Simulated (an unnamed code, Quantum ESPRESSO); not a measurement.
# 1T-ZrS2, layer by layer, part 2 of 7

Aim: screening, gap and ionisation potential of 1T-ZrS2 against the number of layers.

Quantum ESPRESSO 7.5; plane-wave DFT, PBE, GBRV ultrasoft pseudopotentials; geometry by the unnamed code with PAW datasets.

So far: Set-up; Geometry from the unnamed code, 1 layer.

## Step 3: Self-consistent run, 1 layer: no field

The zero-field run is the reference. tefield and dipfield are on already, so that all runs share k-points and boundary.

Level of this step: plane-wave DFT, PBE, GBRV ultrasoft pseudopotentials (Quantum ESPRESSO 7.5).

Input file n1.f0.in:

```
&control
  prefix = 'n1.f0'
  outdir = './out'
  pseudo_dir = './pseudo'
  calculation = 'scf'
  tprnfor = .true.
  tefield = .true.
  dipfield = .true.
/
&system
  ibrav = 0
  nat = 3
  ntyp = 2
  ecutwfc = 40
  ecutrho = 200
  occupations = 'smearing'
  smearing = 'fd'
  degauss = 0.004
  edir = 3
  emaxpos = 0.97
  eopreg = 0.04
  eamp = 0.0
  nbnd = 16
/
&electrons
  conv_thr = 1e-09
  mixing_beta = 0.4
  electron_maxstep = 120
  mixing_mode = 'plain'
/
ATOMIC_SPECIES
  S   32.0600  s_pbe_v1.4.uspp.F.UPF
  Zr  91.2240  zr_pbe_v1.uspp.F.UPF
CELL_PARAMETERS angstrom
  3.68624887370482 0.00000000000000 0.00000000000000
  -1.84312443685241 3.19238516930015 0.00000000000000
  0.00000000000000 0.00000000000000 20.15080413020000
ATOMIC_POSITIONS crystal
  S   0.666666666667 0.333333333333 0.428147113286
  Zr  0.000000000000 -0.000000000000 0.500000013731
  S   0.333333333333 0.666666666667 0.571852872984
K_POINTS automatic
  12 12 1 0 0 0
```

On the command line:

```bash
$ OMP_NUM_THREADS=1 mpirun -n 4 pw.x -nk 4 -in n1.f0.in > n1.f0.out
```

The program printed:

```text
Program PWSCF v.7.5 starts
[citation notice left out]

     Parallel version (MPI & OpenMP), running on       4 processor cores
     Number of MPI processes:                 4
     Threads/MPI process:                     1

     MPI processes distributed on     1 nodes
[...]
Current dimensions of program PWSCF are:
     Max number of different atomic species (ntypx) = 10
     Max number of k-points (npk) =  40000
     Max angular momentum in pseudopotentials (lmaxx) =  4
     Presently no symmetry can be used with electric field

     K-points division:     npool     =       4
     Subspace diagonalization in iterative solution of the eigenvalue problem:
     a serial algorithm will be used

     G-vector sticks info
     --------------------
     sticks:   dense  smooth     PW     G-vecs:    dense   smooth      PW
     Sum         673     535    169                76599    54555   10107

     Using Slab Decomposition

     bravais-lattice index     =            0
     lattice parameter (alat)  =       6.9660  a.u.
     unit-cell volume          =    1600.2540 (a.u.)^3
     number of atoms/cell      =            3
     number of atomic types    =            2
     number of electrons       =        24.00
     number of Kohn-Sham states=           16
     kinetic-energy cutoff     =      40.0000  Ry
     charge density cutoff     =     200.0000  Ry
     scf convergence threshold =      1.0E-09
     mixing beta               =       0.4000
     number of iterations used =            8  plain     mixing
     Exchange-correlation= SLA  PW   PBE  PBE
                           (   1   4   3   4   0   0   0)

     celldm(1)=   6.966001  celldm(2)=   0.000000  celldm(3)=   0.000000
     celldm(4)=   0.000000  celldm(5)=   0.000000  celldm(6)=   0.000000

     crystal axes: (cart. coord. in units of alat)
               a(1) = (   1.000000   0.000000   0.000000 )
               a(2) = (  -0.500000   0.866025   0.000000 )
               a(3) = (   0.000000   0.000000   5.466480 )

     reciprocal axes: (cart. coord. in units 2 pi/alat)
               b(1) = (  1.000000  0.577350 -0.000000 )
               b(2) = (  0.000000  1.154701  0.000000 )
               b(3) = (  0.000000 -0.000000  0.182933 )

     PseudoPot. # 1 for S  read from file:
     ./pseudo/s_pbe_v1.4.uspp.F.UPF
     Pseudo is Ultrasoft + core correction, Zval =  6.0
     Generated by new atomic code, or converted to UPF format
     Using radial grid of  907 points,  6 beta functions with:
                l(1) =   0
                l(2) =   0
                l(3) =   1
                l(4) =   1
                l(5) =   2
                l(6) =   2
     Q(r) pseudized with  8 coefficients,  rinner =    1.300   1.300   1.300
                                                       1.300   1.300

     PseudoPot. # 2 for Zr read from file:
     ./pseudo/zr_pbe_v1.uspp.F.UPF
     Pseudo is Ultrasoft + core correction, Zval = 12.0
     Generated by new atomic code, or converted to UPF format
     Using radial grid of  887 points,  6 beta functions with:
                l(1) =   0
                l(2) =   0
                l(3) =   1
                l(4) =   1
                l(5) =   2
                l(6) =   2
     Q(r) pseudized with  6 coefficients,  rinner =    1.200   1.200   1.200
                                                       1.200   1.200

     atomic species   valence    mass     pseudopotential
     S                 6.00    32.06000     S ( 1.00)
     Zr               12.00    91.22400     Zr( 1.00)

     No symmetry found

   Cartesian axes

     site n.     atom                  positions (alat units)
         1        S      tau(   1) = (   0.5000000   0.2886751   2.3404574  )
         2        Zr     tau(   2) = (   0.0000000   0.0000000   2.7332399  )
         3        S      tau(   3) = (  -0.0000000   0.5773503   3.1260220  )

     number of k points=    74  Fermi-Dirac smearing, width (Ry)=  0.0040
                       cart. coord. in units 2pi/alat
        k(    1) = (   0.0000000   0.0000000   0.0000000), wk =   0.0138889
        k(    2) = (   0.0000000   0.0962250   0.0000000), wk =   0.0277778
        k(    3) = (   0.0000000   0.1924501   0.0000000), wk =   0.0277778
        k(    4) = (   0.0000000   0.2886751   0.0000000), wk =   0.0277778
        k(    5) = (   0.0000000   0.3849002   0.0000000), wk =   0.0277778
        k(    6) = (   0.0000000   0.4811252   0.0000000), wk =   0.0277778
        k(    7) = (   0.0000000  -0.5773503   0.0000000), wk =   0.0138889
        k(    8) = (   0.0833333   0.0481125   0.0000000), wk =   0.0277778
        k(    9) = (   0.0833333   0.1443376   0.0000000), wk =   0.0277778
        k(   10) = (   0.0833333   0.2405626   0.0000000), wk =   0.0277778
[...]
k(   74) = (  -0.5000000  -0.8660254   0.0000000), wk =   0.0138889

     Dense  grid:    76599 G-vectors     FFT dimensions: (  32,  32, 180)

     Smooth grid:    54555 G-vectors     FFT dimensions: (  30,  30, 160)

     Initial potential from superposition of free atoms

     starting charge      23.9978, renormalised to      24.0000

     negative rho (up, down):  6.125E-02 0.000E+00

     Adding external electric field

     Computed dipole along edir(3) :
        Dipole                0.0000 Ry au,          0.0000 Debye
        Dipole field          0.0000 Ry au,

        Potential amp.       -0.0000 Ry
        Total length         36.5563 bohr

     Starting wfcs are   21 randomized atomic wfcs

     Self-consistent Calculation

     iteration #  1     ecut=    40.00 Ry     beta= 0.40
     Davidson diagonalization with overlap
     ethr =  1.00E-02,  avg # of iterations =  2.7

     Threshold (ethr) on eigenvalues was too large:
     Diagonalizing with lowered threshold

     Davidson diagonalization with overlap
     ethr =  8.79E-04,  avg # of iterations =  1.6

     negative rho (up, down):  6.206E-02 0.000E+00

     Adding external electric field

     Computed dipole along edir(3) :
        Dipole                0.0001 Ry au,          0.0003 Debye
        Dipole field          0.0000 Ry au,

        Potential amp.       -0.0001 Ry
        Total length         36.5563 bohr

     total energy              =    -147.65322163 Ry
     estimated scf accuracy    <       0.21363771 Ry

     iteration #  2     ecut=    40.00 Ry     beta= 0.40
[...]
negative rho (up, down):  6.267E-02 0.000E+00

[...]
Dipole               -0.0000 Ry au,         -0.0001 Debye
[...]
total energy              =    -147.68297269 Ry
     estimated scf accuracy    <       0.04412369 Ry

     iteration #  3     ecut=    40.00 Ry     beta= 0.40
[...]
negative rho (up, down):  6.320E-02 0.000E+00

[...]
Dipole               -0.0000 Ry au,         -0.0001 Debye
[...]
total energy              =    -147.69285377 Ry
     estimated scf accuracy    <       0.00776938 Ry

     iteration #  4     ecut=    40.00 Ry     beta= 0.40
[...]
negative rho (up, down):  6.374E-02 0.000E+00

[...]
Dipole                0.0001 Ry au,          0.0002 Debye
[...]
total energy              =    -147.69350187 Ry
     estimated scf accuracy    <       0.00142650 Ry

     iteration #  5     ecut=    40.00 Ry     beta= 0.40
[...]
negative rho (up, down):  6.377E-02 0.000E+00

[...]
Dipole               -0.0002 Ry au,         -0.0006 Debye
[...]
total energy              =    -147.69361889 Ry
     estimated scf accuracy    <       0.00023689 Ry

     iteration #  6     ecut=    40.00 Ry     beta= 0.40
[...]
negative rho (up, down):  6.375E-02 0.000E+00

[...]
Dipole                0.0008 Ry au,          0.0021 Debye
[...]
total energy              =    -147.69367361 Ry
     estimated scf accuracy    <       0.00000410 Ry

     iteration #  7     ecut=    40.00 Ry     beta= 0.40
[...]
negative rho (up, down):  6.375E-02 0.000E+00

[...]
Dipole               -0.0003 Ry au,         -0.0006 Debye
[...]
total energy              =    -147.69367798 Ry
     estimated scf accuracy    <       0.00000713 Ry

     iteration #  8     ecut=    40.00 Ry     beta= 0.40
[...]
negative rho (up, down):  6.374E-02 0.000E+00

[...]
Dipole               -0.0000 Ry au,         -0.0001 Debye
[...]
total energy              =    -147.69367723 Ry
     estimated scf accuracy    <       0.00000285 Ry

     iteration #  9     ecut=    40.00 Ry     beta= 0.40
[...]
negative rho (up, down):  6.373E-02 0.000E+00

[...]
Dipole                0.0000 Ry au,          0.0001 Debye
[...]
total energy              =    -147.69367770 Ry
     estimated scf accuracy    <       0.00000012 Ry

     iteration # 10     ecut=    40.00 Ry     beta= 0.40
[...]
negative rho (up, down):  6.373E-02 0.000E+00

[...]
Dipole                0.0000 Ry au,          0.0000 Debye
[...]
total energy              =    -147.69367777 Ry
     estimated scf accuracy    <       0.00000008 Ry

     iteration # 11     ecut=    40.00 Ry     beta= 0.40
[...]
negative rho (up, down):  6.373E-02 0.000E+00

[...]
Dipole               -0.0000 Ry au,         -0.0000 Debye
[...]
total energy              =    -147.69367776 Ry
     estimated scf accuracy    <       0.00000003 Ry

     iteration # 12     ecut=    40.00 Ry     beta= 0.40
[...]
negative rho (up, down):  6.373E-02 0.000E+00

[...]
Dipole               -0.0000 Ry au,         -0.0000 Debye
[...]
total energy              =    -147.69367777 Ry
     estimated scf accuracy    <          1.7E-09 Ry

     iteration # 13     ecut=    40.00 Ry     beta= 0.40
[...]
negative rho (up, down):  6.373E-02 0.000E+00

[...]
Dipole                0.0000 Ry au,          0.0000 Debye
[...]
End of self-consistent calculation

          k = 0.0000 0.0000 0.0000 (  6707 PWs)   bands (ev):

   -51.5110 -29.5638 -29.4173 -29.4173 -14.9477 -13.8057  -6.2507  -5.2053
    -5.2053  -3.3901  -2.6101  -2.6101  -0.9141  -0.9141   0.0303   2.6229

          k = 0.0000 0.0962 0.0000 (  6764 PWs)   bands (ev):

   -51.5098 -29.5602 -29.4343 -29.4210 -14.8786 -13.8167  -6.1646  -5.3454
    -5.1627  -3.2335  -3.0617  -2.8069  -0.8428  -0.6729   0.1268   2.2624

          k = 0.0000 0.1925 0.0000 (  6760 PWs)   bands (ev):

   -51.5066 -29.5504 -29.4801 -29.4309 -14.6865 -13.8454  -5.9351  -5.5850
    -5.0574  -3.9664  -3.1654  -2.9914  -0.8906  -0.1994   0.3723   1.8797

          k = 0.0000 0.2887 0.0000 (  6808 PWs)   bands (ev):

   -51.5022 -29.5453 -29.5336 -29.4443 -14.4214 -13.8730  -5.8714  -5.5394
    -4.9540  -4.7972  -3.4434  -3.0188  -1.0642   0.2307   0.6343   1.9621

          k = 0.0000 0.3849 0.0000 (  6836 PWs)   bands (ev):

   -51.4978 -29.6037 -29.5225 -29.4578 -14.1956 -13.8398  -6.1588  -5.5234
    -4.9214  -4.9032  -3.5555  -3.3387  -1.2370   0.5227   0.8421   2.5463

          k = 0.0000 0.4811 0.0000 (  6836 PWs)   bands (ev):

   -51.4946 -29.6477 -29.5126 -29.4676 -14.1273 -13.6997  -6.5862  -5.4242
    -4.9484  -4.7211  -3.6505  -3.5506  -1.3570   0.6942   0.9840   2.8946

[...]
the Fermi energy is    -2.0343 ev

!    total energy              =    -147.69367777 Ry
     estimated scf accuracy    <          4.2E-10 Ry
     smearing contrib. (-TS)   =      -0.00000008 Ry
     internal energy E=F+TS    =    -147.69367769 Ry

     The total energy is F=E-TS. E is the sum of the following terms:
     one-electron contribution =    -725.02534474 Ry
     hartree contribution      =     362.34926002 Ry
     xc contribution           =     -34.65189669 Ry
     ewald contribution        =     249.63430371 Ry
     electric field correction =       0.00000000 Ry

     convergence has been achieved in  13 iterations

     negative rho (up, down):  6.373E-02 0.000E+00

     Forces acting on atoms (cartesian axes, Ry/au):

     atom    1 type  1   force =    -0.00000008   -0.00000004    0.00042357
     atom    2 type  2   force =     0.00000002    0.00000002   -0.00000097
     atom    3 type  1   force =     0.00000006    0.00000003   -0.00042261

     Total force =     0.000598     Total SCF correction =     0.000058

[...]
=------------------------------------------------------------------------------=
   JOB DONE.
=------------------------------------------------------------------------------=
```

Read from the output:

```
free energy                          : -2009.4749 eV
Fermi energy                         : -2.034 eV
dipole along the normal              : 0 e·Å
valence top, on the run's zero       : -2.610 eV
conduction bottom, on the run's zero : -1.404 eV
gap by band count                    : 1.206 eV
```

The run needed 13 iterations to bring the estimated error under 1e-09 Ry; the largest force on any atom, held or free, is 0.01 eV/Å.

## Step 4: Potential by pp.x, 1 layer

plot_num = 11 writes the bare and Hartree potential. It leaves out exchange and correlation, which fade slowly, so it flattens close to the surface.

Input file n1.f0.pot.in:

```
&inputpp
  prefix = 'n1.f0'
  outdir = './out'
  filplot = 'n1.f0.pot.dat'
  plot_num = 11
/
```

On the command line:

```bash
$ OMP_NUM_THREADS=1 mpirun -n 4 pp.x -in n1.f0.pot.in > n1.f0.pot.out
```

The program printed:

```text
[banner, memory and clock lines left out]
Program POST-PROC v.7.5 starts

          URL

     ./out/n1.f0.save/

     IMPORTANT: XC functional enforced from input :
     Exchange-correlation= PBE
                           (   1   4   3   4   0   0   0)
     Any further DFT definition will be discarded
     Please, verify this is what you really want

     negative rho (up, down):  6.373E-02 0.000E+00

     Adding external electric field

     Computed dipole along edir(3) :
        Dipole                0.0000 Ry au,          0.0000 Debye
        Dipole field          0.0000 Ry au,

        Potential amp.       -0.0000 Ry
        Total length         36.5563 bohr

     Calling punch_plot, plot_num =  11

     Adding external electric field

     Computed dipole along edir(3) :
        Dipole                0.0000 Ry au,          0.0000 Debye
        Dipole field          0.0000 Ry au,

        Potential amp.       -0.0000 Ry
        Total length         36.5563 bohr

     Writing data to file  n1.f0.pot.dat
     Message from routine chdens:
     namelist plot not found or invalid, exiting
```

Read from the output:

| Quantity | Value |
| --- | --- |
| slope of the potential above | 8.78e-6 eV/Å |
| upper vacuum line continued to the top atoms, over the valence top | 6.473 eV |
| slope of the potential below | -5.25e-6 eV/Å |
| lower vacuum line continued to the bottom atoms, over the valence top | 6.473 eV |
| vacuum level at the upper face over the valence top of the mesh | 6.473 eV |
| vacuum level at the lower face over the valence top of the mesh | 6.473 eV |

Electrostatic potential energy of an electron, with the sawtooth; zero at the highest filled level of the SCF mesh. Table of potential energy, planar mean by z:

| z (Å) | potential energy, planar mean (eV) |
| --- | --- |
| 0 | 6.47 |
| 1 | 6.47 |
| 2 | 6.47 |
| 3 | 6.47 |
| 4 | 6.47 |
| 5 | 6.47 |
| 6 | 6.46 |
| 7 | 6.24 |
| 8 | 1.11 |
| 9 | -7.02 |
| 10 | -19.2 |
| 11 | -5.80 |
| 12 | -1.69 |
| 13 | 6.11 |
| 14 | 6.46 |
| 15 | 6.47 |
| 16 | 6.47 |
| 17 | 6.47 |
| 18 | 6.47 |
| 19 | 6.47 |
| 20 | 6.47 |

## Step 5: Ground state, 1 layer: field 0.1 V/Å

eamp is the field in Hartree atomic units (1 a.u. = 51.42 V/Å). With dipfield on, it is the field in the vacuum beside an isolated sheet. The run starts from the density of the one before.

n1.f1.in is the input of step 3 with these lines changed:

```diff
@@ -1,3 +1,3 @@
 &control
-  prefix = 'n1.f0'
+  prefix = 'n1.f1'
   outdir = './out'
@@ -21,3 +21,3 @@
   eopreg = 0.04
-  eamp = 0.0
+  eamp = 0.00194469
   nbnd = 16
@@ -29,2 +29,3 @@
   mixing_mode = 'plain'
+  startingpot = 'file'
 /
```

On the command line:

```bash
$ cp -r out/n1.f0.save out/n1.f1.save
$ OMP_NUM_THREADS=1 mpirun -n 4 pw.x -nk 4 -in n1.f1.in > n1.f1.out
```

The program printed:

```text
[banner, memory and clock lines left out]
Program PWSCF v.7.5 starts
[...]
number of electrons       =        24.00
     number of Kohn-Sham states=           16
     kinetic-energy cutoff     =      40.0000  Ry
     charge density cutoff     =     200.0000  Ry
[...]
number of k points=    74  Fermi-Dirac smearing, width (Ry)=  0.0040
[...]
Dense  grid:    76599 G-vectors     FFT dimensions: (  32,  32, 180)
[...]
The initial density is read from file :
[...]
negative rho (up, down):  6.373E-02 0.000E+00
[...]
Starting wfcs are   21 randomized atomic wfcs
[...]
negative rho (up, down):  6.374E-02 0.000E+00
[...]
estimated scf accuracy    <       0.00628760 Ry
[...]
negative rho (up, down):  6.374E-02 0.000E+00
[...]
estimated scf accuracy    <       0.03610196 Ry
[...]
negative rho (up, down):  6.374E-02 0.000E+00
[...]
estimated scf accuracy    <       0.00010109 Ry
[...]
negative rho (up, down):  6.374E-02 0.000E+00
[...]
estimated scf accuracy    <       0.00003973 Ry
[...]
negative rho (up, down):  6.374E-02 0.000E+00
[...]
estimated scf accuracy    <       0.00000338 Ry
[...]
negative rho (up, down):  6.373E-02 0.000E+00
[...]
estimated scf accuracy    <       0.00000013 Ry
[...]
negative rho (up, down):  6.373E-02 0.000E+00
[...]
estimated scf accuracy    <       0.00000017 Ry
[...]
negative rho (up, down):  6.373E-02 0.000E+00
[...]
estimated scf accuracy    <          3.5E-09 Ry
[...]
negative rho (up, down):  6.373E-02 0.000E+00
[...]
estimated scf accuracy    <          8.8E-09 Ry
[...]
negative rho (up, down):  6.373E-02 0.000E+00
[...]
Computed dipole along edir(3) :
        Dipole                0.0578 Ry au,          0.1468 Debye
        Dipole field          0.0005 Ry au,
        E field amplitude [Ha a.u.]:  1.9447E-03
        Potential amp.        0.1090 Ry
        Total length         36.5563 bohr
[...]
the Fermi energy is    -2.0192 ev
!    total energy              =    -147.69379005 Ry
     estimated scf accuracy    <          5.2E-11 Ry
     smearing contrib. (-TS)   =      -0.00000008 Ry
     internal energy E=F+TS    =    -147.69378997 Ry
[...]
one-electron contribution =    -725.02494837 Ry
     hartree contribution      =     362.34892603 Ry
     xc contribution           =     -34.65187291 Ry
     ewald contribution        =     249.63430371 Ry
     electric field correction =      -0.00019843 Ry
     convergence has been achieved in  10 iterations
     negative rho (up, down):  6.373E-02 0.000E+00
[...]
Total force =     0.002044     Total SCF correction =     0.000010
[...]
```

Read from the output:

```
free energy                          : -2009.4764 eV
Fermi energy                         : -2.019 eV
dipole along the normal              : 0.03056 e·Å
valence top, on the run's zero       : -2.595 eV
conduction bottom, on the run's zero : -1.389 eV
```

## Step 6: Electrostatic potential, 1 layer

Input file n1.f1.pot.in:

```
&inputpp
  prefix = 'n1.f1'
  outdir = './out'
  filplot = 'n1.f1.pot.dat'
  plot_num = 11
/
```

On the command line:

```bash
$ OMP_NUM_THREADS=1 mpirun -n 4 pp.x -in n1.f1.pot.in > n1.f1.pot.out
```

This step gave:

| Quantity | Value |
| --- | --- |
| slope of the potential above | 0.1000 eV/Å |
| upper vacuum line continued to the top atoms, over the valence top | 6.383 eV |
| slope of the potential below | 0.09999 eV/Å |
| lower vacuum line continued to the bottom atoms, over the valence top | 6.563 eV |

The slope in the vacuum is 0.100 eV/Å for an applied 0.10 V/Å, as it should be.

[end of part 2 of 7]

[Logs are printed without paths, hosts, clocks, repeated set-up lines and the standing remarks that a program may print on its own settings, such as how far it seeks lower states.]

[Hosts, paths, dates, database ids (printed as entryN), source tags and the programs' standing remarks are cut or masked in the printed files.]

[Maps of the electrostatic potential energy from the unnamed code leave out the sawtooth potential of an applied field or a dipole correction, so their vacuum need not be flat; planar profiles and work functions include it.]
